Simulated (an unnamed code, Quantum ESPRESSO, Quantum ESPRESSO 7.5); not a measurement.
## Complex bands of LiF, rock salt type, lattice constant set to 4.009 Å

Aim: how fast states decay in the gap of LiF, rock salt type, lattice constant set to 4.009 Å.

Program: Quantum ESPRESSO 7.5. Level of theory: plane-wave DFT, LDA, GBRV ultrasoft pseudopotentials (cross-check by the unnamed code with PAW datasets). Results are calculated unless marked as measured.

The structure was built from a prototype and need not be the compound's stable phase.

## (1) The structure

The structure is cubic, space group Fm-3m (No. 225). Conventional cell: a = 4.009 Å, b = 4.009 Å, c = 4.009 Å, α = 90.00°, β = 90.00°, γ = 90.00°. Nearest to Li lie 6 F at 2.00 Å. Nearest to F lie 6 Li at 2.00 Å. Farther neighbours and most contacts between anions are not listed.

## (2) Self-consistent run

pwcond needs a cell whose third axis lies along the current and stands perpendicular to the other two.

Contents of scf.in:

```
&control
  prefix = 'scf'
  outdir = './out'
  pseudo_dir = './pseudo'
  calculation = 'scf'
  tprnfor = .true.
/
&system
  ibrav = 0
  nat = 4
  ntyp = 2
  ecutwfc = 40
  ecutrho = 200
  occupations = 'fixed'
  nbnd = 14
/
&electrons
  conv_thr = 1e-09
  mixing_beta = 0.6
  electron_maxstep = 120
/
ATOMIC_SPECIES
  Li  6.9400  li_lda_v1.4.uspp.F.UPF
  F   18.9984  f_lda_v1.4.uspp.F.UPF
CELL_PARAMETERS angstrom
  2.83479108577687 0.00000000000000 0.00000000000000
  0.00000000000000 2.83479108577687 0.00000000000000
  0.00000000000000 0.00000000000000 4.00900000000000
ATOMIC_POSITIONS crystal
  Li  0.000000000000 0.000000000000 0.000000000000
  F   0.500000000000 0.500000000000 0.000000000000
  Li  0.500000000000 0.500000000000 0.500000000000
  F   0.000000000000 0.000000000000 0.500000000000
K_POINTS automatic
  8 8 6 0 0 0
```

Run with:

```sh
OMP_NUM_THREADS=1 mpirun -n 2 pw.x -nk 2 -in scf.in > scf.out
```

The program printed:

```text
Program PWSCF v.7.5 starts
[citation notice left out]

     Parallel version (MPI & OpenMP), running on       2 processor cores
     Number of MPI processes:                 2
     Threads/MPI process:                     1

     MPI processes distributed on     1 nodes
[...]
Current dimensions of program PWSCF are:
     Max number of different atomic species (ntypx) = 10
     Max number of k-points (npk) =  40000
     Max angular momentum in pseudopotentials (lmaxx) =  4
     Found identity + ( -0.5000 -0.5000 -0.5000) symmetry
     This is a supercell, fractional translations are disabled
     Message from routine setup:
     using ibrav=0 with symmetry is DISCOURAGED, use correct ibrav instead

     K-points division:     npool     =       2
     Subspace diagonalization in iterative solution of the eigenvalue problem:
     a serial algorithm will be used

     G-vector sticks info
     --------------------
     sticks:   dense  smooth     PW     G-vecs:    dense   smooth      PW
     Sum         457     365    121                10283     7411    1417

     Using Slab Decomposition

     bravais-lattice index     =            0
     lattice parameter (alat)  =       5.3570  a.u.
     unit-cell volume          =     217.4076 (a.u.)^3
     number of atoms/cell      =            4
     number of atomic types    =            2
     number of electrons       =        20.00
     number of Kohn-Sham states=           14
     kinetic-energy cutoff     =      40.0000  Ry
     charge density cutoff     =     200.0000  Ry
     scf convergence threshold =      1.0E-09
     mixing beta               =       0.6000
     number of iterations used =            8  plain     mixing
     Exchange-correlation=  SLA  PZ   NOGX NOGC
                           (   1   1   0   0   0   0   0)

     celldm(1)=   5.356979  celldm(2)=   0.000000  celldm(3)=   0.000000
     celldm(4)=   0.000000  celldm(5)=   0.000000  celldm(6)=   0.000000

     crystal axes: (cart. coord. in units of alat)
               a(1) = (   1.000000   0.000000   0.000000 )
               a(2) = (   0.000000   1.000000   0.000000 )
               a(3) = (   0.000000   0.000000   1.414214 )

     reciprocal axes: (cart. coord. in units 2 pi/alat)
               b(1) = (  1.000000  0.000000  0.000000 )
               b(2) = (  0.000000  1.000000  0.000000 )
               b(3) = (  0.000000  0.000000  0.707107 )

     PseudoPot. # 1 for Li read from file:
     ./pseudo/li_lda_v1.4.uspp.F.UPF
     Pseudo is Ultrasoft, Zval =  3.0
     Generated by new atomic code, or converted to UPF format
     Using radial grid of  751 points,  5 beta functions with:
                l(1) =   0
                l(2) =   0
                l(3) =   0
                l(4) =   1
                l(5) =   1
     Q(r) pseudized with 10 coefficients,  rinner =    1.150   1.150   1.150

     PseudoPot. # 2 for F  read from file:
     ./pseudo/f_lda_v1.4.uspp.F.UPF
     Pseudo is Ultrasoft, Zval =  7.0
     Generated by new atomic code, or converted to UPF format
     Using radial grid of  799 points,  4 beta functions with:
                l(1) =   0
                l(2) =   0
                l(3) =   1
                l(4) =   1
     Q(r) pseudized with  8 coefficients,  rinner =    0.950   0.950   0.950

     atomic species   valence    mass     pseudopotential
     Li                3.00     6.94000     Li( 1.00)
     F                 7.00    18.99840     F ( 1.00)

     16 Sym. Ops., with inversion, found

   Cartesian axes

     site n.     atom                  positions (alat units)
         1        Li     tau(   1) = (   0.0000000   0.0000000   0.0000000  )
         2        F      tau(   2) = (   0.5000000   0.5000000   0.0000000  )
         3        Li     tau(   3) = (   0.5000000   0.5000000   0.7071068  )
         4        F      tau(   4) = (   0.0000000   0.0000000   0.7071068  )

     number of k points=    60
                       cart. coord. in units 2pi/alat
        k(    1) = (   0.0000000   0.0000000   0.0000000), wk =   0.0052083
        k(    2) = (   0.0000000   0.0000000   0.1178511), wk =   0.0104167
        k(    3) = (   0.0000000   0.0000000   0.2357023), wk =   0.0104167
        k(    4) = (   0.0000000   0.0000000  -0.3535534), wk =   0.0052083
        k(    5) = (   0.0000000   0.1250000   0.0000000), wk =   0.0208333
        k(    6) = (   0.0000000   0.1250000   0.1178511), wk =   0.0416667
        k(    7) = (   0.0000000   0.1250000   0.2357023), wk =   0.0416667
        k(    8) = (   0.0000000   0.1250000  -0.3535534), wk =   0.0208333
        k(    9) = (   0.0000000   0.2500000   0.0000000), wk =   0.0208333
        k(   10) = (   0.0000000   0.2500000   0.1178511), wk =   0.0416667
[...]
k(   60) = (  -0.5000000  -0.5000000  -0.3535534), wk =   0.0052083

     Dense  grid:    10283 G-vectors     FFT dimensions: (  25,  25,  36)

     Smooth grid:     7411 G-vectors     FFT dimensions: (  24,  24,  32)

     Estimated max dynamical RAM per process >      18.19 MB

     Estimated total dynamical RAM >      33.88 MB

     Initial potential from superposition of free atoms

     starting charge      19.0985, renormalised to      20.0000
     Starting wfcs are   18 randomized atomic wfcs

     total cpu time spent up to now is        1.2 secs

     per-process dynamical memory:    18.2 Mb

     Self-consistent Calculation

     iteration #  1     ecut=    40.00 Ry     beta= 0.60
     Davidson diagonalization with overlap
     ethr =  1.00E-02,  avg # of iterations =  3.0

     Threshold (ethr) on eigenvalues was too large:
     Diagonalizing with lowered threshold

     Davidson diagonalization with overlap
     ethr =  3.70E-04,  avg # of iterations =  1.7

     total cpu time spent up to now is        2.2 secs

     total energy              =    -126.26355337 Ry
     estimated scf accuracy    <       0.07733367 Ry

     iteration #  2     ecut=    40.00 Ry     beta= 0.60
[...]
total energy              =    -126.27294774 Ry
     estimated scf accuracy    <       0.01783090 Ry

     iteration #  3     ecut=    40.00 Ry     beta= 0.60
[...]
total energy              =    -126.27655872 Ry
     estimated scf accuracy    <       0.00177595 Ry

     iteration #  4     ecut=    40.00 Ry     beta= 0.60
[...]
total energy              =    -126.27682451 Ry
     estimated scf accuracy    <       0.00001537 Ry

     iteration #  5     ecut=    40.00 Ry     beta= 0.60
[...]
total energy              =    -126.27683501 Ry
     estimated scf accuracy    <       0.00000590 Ry

     iteration #  6     ecut=    40.00 Ry     beta= 0.60
[...]
total energy              =    -126.27683611 Ry
     estimated scf accuracy    <       0.00000002 Ry

     iteration #  7     ecut=    40.00 Ry     beta= 0.60
[...]
total energy              =    -126.27683612 Ry
     estimated scf accuracy    <          9.8E-09 Ry

     iteration #  8     ecut=    40.00 Ry     beta= 0.60
[...]
End of self-consistent calculation

          k = 0.0000 0.0000 0.0000 (   927 PWs)   bands (ev):

   -39.0974 -39.0053 -19.0496 -18.2992  -2.6019  -0.4793  -0.4793   0.5733
     0.5733   0.5733   9.5128  15.1227  16.6869  17.8834

          k = 0.0000 0.0000 0.1179 (   947 PWs)   bands (ev):

   -39.0908 -39.0111 -19.0116 -18.3639  -2.3665  -0.4115  -0.4115   0.3840
     0.4995   0.4995   9.7966  14.5084  16.9433  18.2496

          k = 0.0000 0.0000 0.2357 (   943 PWs)   bands (ev):

   -39.0733 -39.0272 -18.8999 -18.5284  -1.7400  -0.2248  -0.2248  -0.1498
     0.3015   0.3015  10.6047  13.2158  17.7114  18.9958

          k = 0.0000 0.0000-0.3536 (   912 PWs)   bands (ev):

   -39.0499 -39.0499 -18.7272 -18.7272  -0.9215  -0.9215   0.0357   0.0357
     0.0358   0.0358  11.8121  11.8121  18.9863  20.0244

          k = 0.0000 0.1250 0.0000 (   943 PWs)   bands (ev):

   -39.0901 -39.0050 -19.0076 -18.3099  -2.4632  -0.6649  -0.4036   0.2914
     0.4873   0.5746   9.8165  15.1318  16.0512  18.0856

          k = 0.0000 0.1250 0.1179 (   940 PWs)   bands (ev):

   -39.0840 -39.0104 -18.9724 -18.3702  -2.2590  -0.5758  -0.3399   0.0216
     0.5073   0.5391  10.0399  14.4318  16.3633  18.4085

[...]
highest occupied, lowest unoccupied level (ev):     0.5746    9.5128

!    total energy              =    -126.27683612 Ry
     estimated scf accuracy    <          5.5E-10 Ry

     The total energy is the sum of the following terms:
     one-electron contribution =     -53.26896209 Ry
     hartree contribution      =      34.29985316 Ry
     xc contribution           =     -25.02303851 Ry
     ewald contribution        =     -82.28468868 Ry

     convergence has been achieved in   8 iterations

     Forces acting on atoms (cartesian axes, Ry/au):

     atom    1 type  1   force =     0.00000000    0.00000000    0.00000000
     atom    2 type  2   force =     0.00000000    0.00000000    0.00000000
     atom    3 type  1   force =     0.00000000    0.00000000    0.00000000
     atom    4 type  2   force =     0.00000000    0.00000000    0.00000000

     Total force =     0.000000     Total SCF correction =     0.000000

[...]
=------------------------------------------------------------------------------=
   JOB DONE.
=------------------------------------------------------------------------------=
```

Run time: 7.1 s. Hardware: 2 MPI ranks of Intel Xeon Platinum 8259CL at 2.50GHz (Skylake/Cascade Lake), shared host; peak memory 0.13 GiB; 14 s of CPU time.

Read from the output:

| Item | Value |
| --- | --- |
| free energy | -1718.0839 eV |
| valence top, on the run's zero | 0.5746 eV |
| conduction bottom, on the run's zero | 9.513 eV |
| gap by band count | 8.938 eV |

The program's own clock; routines nest. Time by routine:

| routine | wall time (s) | calls |
| --- | --- | --- |
| PWSCF | 6.36 | 1 |
| electrons | 5.12 | 1 |
| c_bands | 4.29 | 9 |
| cegterg | 3.88 | 270 |
| h_psi | 3.36 | 1019 |
| fftw | 3.12 | 23946 |
| vloc_psi | 3.04 | 1019 |
| init_run | 1.04 | 1 |
| sum_band | 0.74 | 9 |
| wfcinit | 0.39 | 1 |
| hinit0 | 0.33 | 1 |
| potinit | 0.29 | 1 |
| ffts | 0.27 | 18 |
| interpolate | 0.27 | 9 |

The run needed 8 iterations to bring the estimated error under 1e-09 Ry.

(Part 1 of 3 ends here.)

[Logs are printed without paths, hosts, clocks, repeated set-up lines and the standing remarks that a program may print on its own settings, such as how far it seeks lower states.]

[Hosts, paths, dates, database ids (printed as entryN), source tags and the programs' standing remarks are cut or masked in the printed files.]

[Maps of the electrostatic potential energy from the unnamed code leave out the sawtooth potential of an applied field or a dipole correction, so their vacuum need not be flat; planar profiles and work functions include it.]
